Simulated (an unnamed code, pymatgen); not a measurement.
**An unknown phase: cell and symmetry from its lines**

A single-phase powder gives the lines below with neutrons of λ = 1 Å. Its formula is AlSi.

Simulated with pymatgen: kinematic powder neutron diffraction, constant wavelength, bound coherent scattering lengths of natural elements, Lorentz factor 1/(sin² θ cos θ), nuclear scattering alone; isotropic B of 1.22 Å² (Si) and 1.45 Å² (Al). Listed are the 25 strongest lines between 0° and 60°, the first 20.

```csv
2θ (°),I
12.319,9.8
13.373,8.9
18.220,17.6
21.421,21.5
24.784,20.3
25.337,21.1
26.932,27.8
28.263,100.0
34.667,15.3
35.738,8.4
36.923,16.4
37.556,6.4
40.035,7.5
43.641,27.4
46.615,5.2
46.819,7.6
47.659,4.3
48.404,28.2
50.834,3.7
52.031,35.3
```

**Task.** Index the lines, give the cell and say what the absences tell of the space group.

A cell with hexagonal axes accounts for every line: 1/d² = 4(h² + hk + k²)/(3a²) + l²/c². Least squares over the listed lines gives 4/(3a²) = 0.046053 and 1/c² = 0.054227 Å⁻².

| 2θ (°) | 1/d² obs | hkl | 1/d² calc |
| --- | --- | --- | --- |
| 12.319 | 0.04605 | 100 | 0.04605 |
| 13.373 | 0.05423 | 001 | 0.05423 |
| 18.220 | 0.10027 | 101 | 0.10028 |
| 21.421 | 0.13816 | 110 | 0.13816 |
| 24.784 | 0.18421 | 200 | 0.18421 |
| 25.337 | 0.19239 | 111 | 0.19239 |
| 26.932 | 0.21691 | 002 | 0.21691 |
| 28.263 | 0.23843 | 201 | 0.23844 |
| 34.667 | 0.35506 | 112 | 0.35507 |
| 35.738 | 0.37661 | 211 | 0.37660 |
| 36.923 | 0.40111 | 202 | 0.40112 |
| 37.556 | 0.41448 | 300 | 0.41448 |
| 40.035 | 0.46870 | 301 | 0.46870 |
| 43.641 | 0.55264 | 220 | 0.55264 |
| 46.615 | 0.62621 | 113 | 0.62620 |
| 46.819 | 0.63139 | 302 | 0.63138 |
| 47.659 | 0.65292 | 311 | 0.65292 |
| 48.404 | 0.67225 | 203 | 0.67225 |
| 50.834 | 0.73686 | 400 | 0.73685 |
| 52.031 | 0.76953 | 222 | 0.76954 |

Cell: a = 5.3807 Å, c = 4.2943 Å; volume 107.7 Å³.

In the true structure no condition holds for general hkl: the lattice is primitive. The space group sets no further condition on zones or rows. Absences alone leave P3, P-3, P312, P321, P3m1, P31m, P-31m, P-3m1, P6, P-6, P6/m, P622, P6mm, P-6m2, P-62m and P6/mmm; intensities must choose among them.

In the model, 3 formula units of AlSi fill the cell, 17.9 Å³ a site, density 2.55 g/cm³.

The structure behind the pattern is AlSi in P6/mmm (no. 191):

| site | atom | x | y | z |
| --- | --- | --- | --- | --- |
| 1a | Si | 0 | 0 | 0 |
| 2d | Si | 2/3 | 1/3 | 1/2 |
| 3f | Al | 0 | 1/2 | 0 |

A made-up structure: cell and coordinates come from a PBE relaxation of a made-up starting structure.

Measured cost of the runs behind these results (AlSi), all on 4 threads of Arm Neoverse V1, shared host:

| program | run | level | atoms | k-mesh | cutoff | wall time |
| --- | --- | --- | --- | --- | --- | --- |
| pymatgen | neutron powder pattern | – | – | – | – | 1.4 s |
| unnamed code | cell relaxation | PBE | 6 | 6×6×7 | 420 eV | 6 s |

[Logs are printed without paths, hosts, clocks, repeated set-up lines and the standing remarks that a program may print on its own settings, such as how far it seeks lower states.]

[A formula made up here can match a known compound.]
